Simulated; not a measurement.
# Calculated records

```json
{"subject": "AgO2 (1T sheet): Hubbard U and Hund's J by constrained RPA", "lattice_ang": [[0.0, -2.326, 2.326], [2.326, 0.0, -2.326], [16.6644, 16.6644, 16.6644]], "atoms": [["Ag", 0.0, 0.0, 0.321], ["O", 0.3333, 0.6667, 0.3521], ["O", 0.6667, 0.3333, 0.2899]], "method": "DFT, PBE, plane waves, PAW (and 1 further level or step)", "program": "unnamed code", "settings_of_one_run": "cutoff 420 eV, 12×12×1 k-mesh, smearing width 0.08 eV, default PAW, coordination {\"Ag\": \"octahedral\"}, magnetic state non-magnetic by constraint", "cost": "2 runs, 4 min in all on 8 threads of Arm Neoverse V2, shared host (the runs of this entry)", "notes": "This run has no spin polarisation although its electron count is odd. The program’s warnings: xc potential rough in thin density. The structure was relaxed with PBE. Limits: no spin-orbit coupling. The bands cross the Fermi level under this constraint, which need not be the crystal’s state: magnetic order, correlation or a lattice distortion may open a gap.", "results": {"ag_d_anion_p": "U 11.03 eV, U′ 9.81 eV, J 0.61 eV, bare V 19.8 eV", "method": "constrained RPA on non-magnetic PBE, 6×6×1 mesh, static; search for lower states off"}}
```

[Paths, hosts, dates, memory and timing lines, banners, echoed tables and standing remarks are left out of the program output.]

[Logs are printed without paths, hosts, clocks, repeated set-up lines and the standing remarks that a program may print on its own settings, such as how far it seeks lower states.]

[Runs of the session that timed out or met a known fault of the program may be left out.]

[Hosts, paths, dates, database ids (printed as entryN), source tags and the programs' standing remarks are cut or masked in the printed files.]
